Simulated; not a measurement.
**Structural relaxation of random alloy of the diamond Si-Ge line, x = 0.125 (64 atoms)**

Aim: bring random alloy of the diamond Si-Ge line, x = 0.125 (64 atoms) to a nearby minimum of the energy and see what moves.

Method: Kohn-Sham DFT, PBE, PAW (set soft_2), plane waves.

Most raw output is cut from this account.

**1. The structure**

The cell holds 64 atoms: 56 Si and 8 Ge. Its edges and angles: a = 11.011 Å, b = 11.011 Å, c = 11.011 Å, α = 90.0°, β = 90.0°, γ = 90.0°. It derives from Si (diamond Si-Ge) and Ge, repeated 2×2×2. Diamond Si-Ge: 64 atoms, 8 of 64 Si sites given to Ge at random, cell and internal coordinates interpolated linearly between the end members (Vegard's rule); not relaxed, displaced by a Gaussian of 0.02 Å. Lattice constants are starting values near those of PBE.

What the set-up can't give: The host structure and its lattice constant were typed by rule, without a check against the phase diagram.

**2. Single point at the start**

The forces at the start show how far the geometry lies from a minimum of this functional.

Input file input.yaml:

```yaml
crystal:
  lattice:
    - [11.01075, 0.0, 0.0]
    - [0.0, 11.01075, 0.0]
    - [0.0, 0.0, 11.01075]
  atoms:
    - { symbol: Si, position: [0.00295, 0.99889, 0.99904] }
    - { symbol: Si, position: [0.12305, 0.12657, 0.12082] }
    - { symbol: Si, position: [0.00317, 0.24862, 0.25058] }
    - { symbol: Ge, position: [0.12455, 0.37766, 0.37126] }
    - { symbol: Si, position: [0.24941, 0.9993, 0.25206] }
    - { symbol: Ge, position: [0.373, 0.12469, 0.37341] }
    - { symbol: Si, position: [0.25008, 0.25106, 0.998] }
    - { symbol: Si, position: [0.37708, 0.37664, 0.12591] }
[... 52 atom lines left out ...]
    - { symbol: Si, position: [0.74769, 0.50057, 0.75091] }
    - { symbol: Si, position: [0.87735, 0.6248, 0.87388] }
    - { symbol: Si, position: [0.75102, 0.75044, 0.50051] }
    - { symbol: Si, position: [0.87487, 0.87711, 0.62567] }
kpoints:
  mp_grid: { grid: [2, 2, 2] }
hamiltonian:
  xc: pbe
scf:
  occupations: { method: fermi_dirac, width: 0.025 }
output:
  forces: true
```

Started as:

```
dft run input.yaml --threads 4 --pin off --max-ram 8192MiB --backend cpu --events-out ev --progress --plain --runs-dir out
```

The job ended after 45 s (4 threads of Arm Neoverse V1, shared host; peak memory 6.6 GiB).

Read from the output:

```
free energy            : -69963.9189 eV
free energy per atom   : -1093.1862 eV/atom
SCF cycles             : 7
r.m.s. force component : 0.3483 eV/Å
longest force          : 1.639 eV/Å
Fermi energy           : 6.612 eV
```

The r.m.s. force component of 0.35 eV/Å sets the starting point.

Length of the force by element:

```csv
element,coordination,atoms,mean length of the force (eV/Å),spread,least,most
Ge,all,8,0.614,0.197,0.428,1.10
Si,all,56,0.531,0.274,0.0946,1.64
```

**3. Cell and atoms relaxed**

Cell and atoms are freed together, to release stress as well as forces.

input.yaml, as its differences from that of step 2:

```diff
@@ -15 +15,5 @@
   forces: true
+relax:
+  f_tol: 0.04
+  max_steps: 150
+  cell: {}
```

Wall time 3.6 min (4 threads); peak memory 6.7 GiB; 13 min of CPU time.

Step by step:

```csv
step,energy less that of the first step (eV),largest force component (eV/Å),pressure (GPa),volume (Å³)
1,0.0000,1.0243,-0.08,1334.91
2,-0.6661,0.2378,0.03,1331.60
3,-0.7004,0.0100,0.00,1332.11
4*,-0.7001,0.0101,0.00,1332.11
```

Relaxation steps marked * repeat the geometry before them on a plane-wave basis chosen anew for their cell, so energy and pressure can jump there.

```csv
cell as run,before,after,change
a (Å),11.011,11.004,-0.1 %
b (Å),11.011,11.002,-0.1 %
c (Å),11.011,11.003,-0.1 %
α (°),90.00,90.01,+0.0 %
volume (Å³/atom),20.86,20.81,-0.2 %
```

The atoms that moved most (Å, as changes of fractional coordinates times the final cell):

```csv
atom,dx,dy,dz,length
Si24,0.045,0.050,0.033,0.075
Si59,0.046,0.018,-0.050,0.070
Si3,-0.057,-0.013,-0.036,0.069
Si32,0.066,-0.002,0.000,0.066
Si51,0.023,0.054,-0.021,0.062
Si20,-0.045,0.013,-0.040,0.061
Si37,0.025,-0.024,0.050,0.061
Si39,0.022,0.049,-0.028,0.060
```

The relaxation changed the energy by -10.9 meV/atom, and atoms moved by 0.042 Å r.m.s., 0.075 Å at most.

**4. Distances and neighbours after relaxation**

Bonds before and after, by the cutoffs listed below:

```csv
pair,bonds before,bonds after,mean before (Å),mean after (Å),spread before (Å),spread after (Å)
Si-Si,98,98,2.385,2.372,0.025,0.006
Si-Ge,28,28,2.382,2.412,0.031,0.005
Ge-Ge,2,2,2.402,2.462,0.002,0.000
```

Density 2.68 g/cm³, 20.81 Å³ an atom.

Pair distribution functions g(r), in bins of 0.1 Å:

```csv
r (Å),total,Si-Si,Si-Ge,Ge-Ge
2.25,0.00,0.00,0.00,0.00
2.35,8.99,11.70,0.00,0.00
2.45,2.63,0.00,11.30,10.80
2.55,0.00,0.00,0.00,0.00
2.65,0.00,0.00,0.00,0.00
2.75,0.00,0.00,0.00,0.00
2.85,0.00,0.00,0.00,0.00
2.95,0.00,0.00,0.00,0.00
3.05,0.00,0.00,0.00,0.00
3.15,0.00,0.00,0.00,0.00
3.25,0.00,0.00,0.00,0.00
3.35,0.00,0.00,0.00,0.00
3.45,0.00,0.00,0.00,0.00
3.55,0.00,0.00,0.00,0.00
3.65,0.00,0.00,0.00,0.00
3.75,0.00,0.00,0.00,0.00
3.85,10.30,10.90,8.99,2.21
3.95,2.83,2.26,4.42,8.60
4.05,0.00,0.00,0.00,0.00
4.15,0.00,0.00,0.00,0.00
4.25,0.00,0.00,0.00,0.00
4.35,0.00,0.00,0.00,0.00
4.45,0.13,0.14,0.12,0.00
4.55,8.74,8.64,9.11,7.98
4.65,0.68,0.73,0.55,0.00
4.75,0.00,0.00,0.00,0.00
4.85,0.00,0.00,0.00,0.00
4.95,0.00,0.00,0.00,0.00
5.05,0.00,0.00,0.00,0.00
5.15,0.00,0.00,0.00,0.00
5.25,0.00,0.00,0.00,0.00
5.35,0.00,0.00,0.00,0.00
5.45,1.57,1.54,1.74,1.11
5.55,1.71,1.73,1.71,1.09
5.65,0.00,0.00,0.00,0.00
5.75,0.00,0.00,0.00,0.00
5.85,0.00,0.00,0.00,0.00
5.95,3.72,3.92,3.05,2.78
6.05,1.82,1.64,2.34,3.65
6.15,0.00,0.00,0.00,0.00
6.25,0.00,0.00,0.00,0.00
6.35,0.00,0.00,0.00,0.00
6.45,0.00,0.00,0.00,0.00
6.55,0.00,0.00,0.00,0.00
```

Bonds by pair of elements; cutoffs follow the first minimum of g(r), held within bounds set by covalent radii, and pairs that aren't listed don't count as bonded:

```csv
pair A-B,cutoff (Å),bonds,mean length (Å),spread (Å),shortest (Å),B about A,A about B
Si-Si,2.77,98,2.37,0.006,2.36,3.5,3.5
Si-Ge,2.83,28,2.41,0.005,2.40,0.5,3.5
Ge-Ge,2.88,2,2.46,0,2.46,0.5,0.5
```

How many atoms have how many bonded neighbours:

```csv
element,mean,4
Ge,4,8
Si,4,56
```

Bond angles, per cent of each kind in bins of 5°:

```csv
angle (°),Si-Si-Si,Ge-Si-Si,Si-Ge-Si,Ge-Ge-Si
105–110,70.4,95.9,58.3,100.0
110–115,29.6,4.0,41.7,0.0
```

Bond angles (no mean is given where the spread exceeds 20°):

```csv
angle,count,mean (°),spread (°)
Si-Si-Si,257,110,0.6
Ge-Si-Si,74,109,0.7
Si-Ge-Si,36,110,0.6
Ge-Ge-Si,12,109,0.4
Ge-Si-Ge,5,108,0.3
```

Rings of the network by King's shortest-path rule, up to 12 atoms, one path for each pair of neighbours; H, halogens, alkali and alkaline-earth atoms are left out, and the last column divides by all other atoms, bonded or not:

```csv
ring size (atoms),rings,per network atom
6,127,1.98
```

With the cutoffs above, all Ge atoms have 4 and all Si atoms have 4 bonded neighbours. The Si-Si-Si angle averages 110° with a spread of 0.6°. All rings counted have 6 atoms.

**5. Single point at the relaxed geometry**

The electronic structure is read at the final geometry, in a run of its own.

Input file input.yaml:

```yaml
crystal:
  lattice:
    - [11.00384, 0.00016, 0.00063]
    - [0.00016, 11.00243, -0.00143]
    - [0.00063, -0.00143, 11.00287]
  atoms:
    - { symbol: Si, position: [0.99826, 0.00075, 1.0e-05] }
    - { symbol: Si, position: [0.12453, 0.12463, 0.12325] }
    - { symbol: Si, position: [0.99799, 0.24747, 0.24731] }
    - { symbol: Ge, position: [0.12664, 0.37358, 0.37287] }
    [... 54 atom lines left out ...]
    - { symbol: Si, position: [0.50422, 0.75125, 0.74785] }
    - { symbol: Si, position: [0.62613, 0.87528, 0.87481] }
    - { symbol: Si, position: [0.74929, 0.50048, 0.75066] }
    - { symbol: Si, position: [0.87456, 0.62488, 0.87549] }
    - { symbol: Si, position: [0.75, 0.75056, 0.50004] }
    - { symbol: Si, position: [0.87492, 0.87538, 0.6248] }
kpoints:
  mp_grid: { grid: [2, 2, 2] }
hamiltonian:
  xc: pbe
scf:
  occupations: { method: fermi_dirac, width: 0.025 }
output:
  forces: true
  stress: true
  populations: true
  dos:
    method: { smearing: { sigma: 0.08 } }
    de: 0.05
    projected: { site_lists: { Ge: [Ge], Si: [Si] } }
  eigenvalues: true
  write_density: true
  write_potential: true
  volumetric_format: npy
```

Elapsed: 2 min, on 4 threads; peak memory 6.6 GiB.

Numbers from this run:

* free energy: -69964.6190 eV
* free energy per atom: -1093.1972 eV/atom
* SCF cycles: 7
* pressure: -0.003076 GPa
* r.m.s. force component: 0.00319 eV/Å
* longest force: 0.01162 eV/Å
* Fermi energy: 6.613 eV
* gap (highest filled to lowest empty level): 0.5964 eV
* spilling of the projection: 0.006614

Löwdin charges by element (they lack the spilled electrons, 0.035 e an atom on average):

```csv
element,coordination,atoms,mean charge (e),spread,least,most
Ge,all,8,-0.0353,0.0093,-0.0469,-0.0255
Si,all,56,0.0447,0.0119,0.0332,0.0744
```

Charge against the make-up of the first shell:

```csv
Ge neighbours of Si,atoms,mean charge (e)
0,33,0.036
1,18,0.054
2,5,0.072
```

States in the cell by windows of 1 eV, zero at the Fermi level; the larger projections on atomic orbitals stand beside the total:

```csv
from (eV),to (eV),total,Si p,Si s,Ge p
-14,-13,0.0,0.0,0.0,0.0
-13,-12,0.5,0.0,0.4,0.0
-12,-11,8.9,1.6,5.6,0.2
-11,-10,19.1,4.5,11.5,0.7
-10,-9,27.2,7.4,16.3,1.0
-9,-8,10.6,3.5,5.7,0.4
-8,-7,14.0,6.3,5.9,0.8
-7,-6,24.6,11.5,10.4,1.6
-6,-5,8.8,4.7,3.1,0.6
-5,-4,20.4,14.9,3.1,1.7
-4,-3,35.9,28.9,2.6,3.7
-3,-2,47.6,39.5,1.8,5.6
-2,-1,32.7,26.9,0.7,4.5
-1,0,5.6,4.5,0.0,1.0
0,1,7.5,3.9,1.9,0.4
1,2,35.0,17.8,8.5,2.1
2,3,42.3,23.4,7.4,3.0
```

Between -25 and -14 eV lie 80 more states.

The levels nearest the highest filled one (over half full), pooled over k-points and spins:

```csv
level less the highest filled one (eV),occupation
-0.259,2
-0.257,2
-0.250,2
-0.0049,2
-0.0027,2
0,2
0.596,0
0.597,0
0.606,0
0.651,0
0.653,0
0.661,0
```

Electrostatic potential energy in the ac plane at fractional y = 0.001, with atoms of Si and Ge within 0.2 Å of it. With pseudopotentials it is smooth inside the atoms' cores, unlike the true potential.

Values in eV, 13 rows by 16 columns, each cell a mean:
```
-28   0   8   9  10   9   4 -23 -30  -1   8   9  10   9   4 -23
  6   7   7   7   6   7   7   6   6   7   7   7   6   7   7   6
 10   9   4 -17 -22  -1   8   9  10   9   4 -21 -29  -1   8   9
 10   9   2 -24 -29  -4   8  10  10   9   3 -30 -39  -4   8  10
  8   8   7   3   2   6   8   8   8   8   7   4   2   6   8   8
-16   3   8   9   9   9   6 -10 -18   2   8   9   9   9   5 -11
-45  -5   9  10  10   9   3 -34 -46  -8   8  10  10   9   2 -37
 -6   5   8   9   9   8   6  -1  -5   5   8   9   9   8   6  -3
  9   8   6  -2  -4   5   8   9   9   8   6  -2  -6   4   8   9
 10   9   1 -37 -44  -5   9  10  10   9   3 -36 -45  -7   8  10
  9   8   5 -13 -17   3   8   9   9   9   6 -10 -16   2   8   9
  3   6   7   8   8   8   7   4   3   6   8   8   8   8   7   4
-38  -3   8  10  10   9   3 -30 -38  -3   8  10  10   9   2 -31
```
Columns run along a (11.0 Å; values clipped at the 3rd and 97th percentile), rows up along c (11.0 Å). Atoms in or near the plane, at fractional coordinates: Si at (0.00, 0.00), Si at (0.25, 0.25), Si at (0.00, 0.50), Ge at (0.25, 0.75), Si at (0.50, 0.00), Si at (0.75, 0.25), Si at (0.50, 0.50), Si at (0.75, 0.75).

Valence density in the ac plane at fractional y = 0.001, with atoms of Si and Ge within 0.2 Å of it. It is the smooth field of the valence electrons, not physical close to the nuclei.

Ten steps, logarithmic in the rise over the least value, from '0' (0 e/Å³) to '9' (28 e/Å³), each cell a mean:
```
1111000000001110111000000000111
1111000000001111111000000000111
1110000000000111110000000000111
0000011111100000000011111110000
0000113553110000000011111110000
0000125996210000000011101110000
0000124885210000000011111110000
0000112332110000000011111110000
0000011111100000000001111100000
1111000000001111111000000000111
1111000000001111111100000000111
0111000000001110011100000000110
0111000000001111111100000000111
1111000000001111111000000000111
1110000000000111110000000000111
0000011111110000000011111110000
0000111111110000000011111110000
0000111001110000000011101110000
0000111111110000000011111110000
0000111111110000000011111110000
0000011111100000000001111100000
1111000000001111111000000000111
1111000000001111111000000000111
0111000000001110011000000000110
```
Columns run along a (11.0 Å), rows up along c (11.0 Å). Atoms in or near the plane, at fractional coordinates: Si at (0.00, 0.00), Si at (0.25, 0.25), Si at (0.00, 0.50), Ge at (0.25, 0.75), Si at (0.50, 0.00), Si at (0.75, 0.25), Si at (0.50, 0.50), Si at (0.75, 0.75).

Mean Löwdin charges: Ge -0.04, Si +0.04 e (they miss 0.66 % of the electrons, so they add up to more than the cell's charge). Charges this small depend on the projection, at times even in sign. The charge on Si changes by +0.018 e for each Ge neighbour that takes the place of another kind, on average. The largest share in the top eV of filled states is Si p (84 % of the projected weight), and in the lowest eV of empty states Si p (59 % of the projected weight).

The surroundings of Ge13, picked at random, nearest first, numbered as they follow in the input and with coordinates relative to it.

```csv
atom,x,y,z,distance (Å),bonds,Löwdin charge (e)
Ge13,0.00,0.00,0.00,0.00,4,-0.04
Si10,-1.40,1.39,-1.39,2.41,4,0.05
Si28,-1.43,-1.38,1.38,2.41,4,0.07
Si14,1.40,1.39,1.40,2.41,4,0.05
Si32,1.43,-1.38,-1.38,2.42,4,0.07
Si15,0.00,2.74,-2.71,3.85,4,0.07
Si33,2.74,-0.02,2.73,3.87,4,0.05
Si11,-2.76,2.74,0.00,3.89,4,0.04
Si7,0.00,2.75,2.75,3.89,4,0.04
Si43,2.76,2.75,0.00,3.89,4,0.04
Si9,-2.76,0.00,-2.76,3.90,4,0.04
Ge31,0.01,-2.76,-2.76,3.90,4,-0.04
Si1,-2.77,0.00,2.75,3.90,4,0.03
Ge23,-0.03,-2.75,2.77,3.90,4,-0.03
Si27,-2.77,-2.76,0.01,3.91,4,0.03
Si41,2.79,-0.03,-2.74,3.91,4,0.05
Si59,2.80,-2.75,-0.03,3.92,4,0.05
```

The column of bonds counts only the pairs Si-Si within 2.77 Å, Si-Ge within 2.83 Å, Ge-Ge within 2.88 Å; other neighbours, such as metal atoms beside each other in a compound, aren't counted, and periodic images can show an atom twice.

**6. Coarser k-mesh (Γ alone)**

 Besides, the k-mesh goes from 2×2×2 to 1×1×1.

input.yaml, as its differences from that of step 5:

```diff
@@ -8,3 +8,3 @@
 kpoints:
-  mp_grid: { grid: [2, 2, 2] }
+  mp_grid: { grid: [1, 1, 1] }
 hamiltonian:
@@ -22,4 +22 @@
   eigenvalues: true
-  write_density: true
-  write_potential: true
-  volumetric_format: npy
```

The job ended after 15 s (4 threads; peak memory 1.2 GiB; 54 s of CPU time).

Geometry and reference: those of the single point at the relaxed geometry.

Forces differ from those of the single point at the relaxed geometry by 9.9 meV/Å r.m.s.; the energy by +105 meV/atom, the pressure by +0.67 GPa and the gap by +0.059 eV.

(Part 1 of 2 ends here.)

[Logs are printed without paths, hosts, clocks, repeated set-up lines and the standing remarks that a program may print on its own settings, such as how far it seeks lower states.]

[Hosts, paths, dates, database ids (printed as entryN), source tags and the programs' standing remarks are cut or masked in the printed files.]
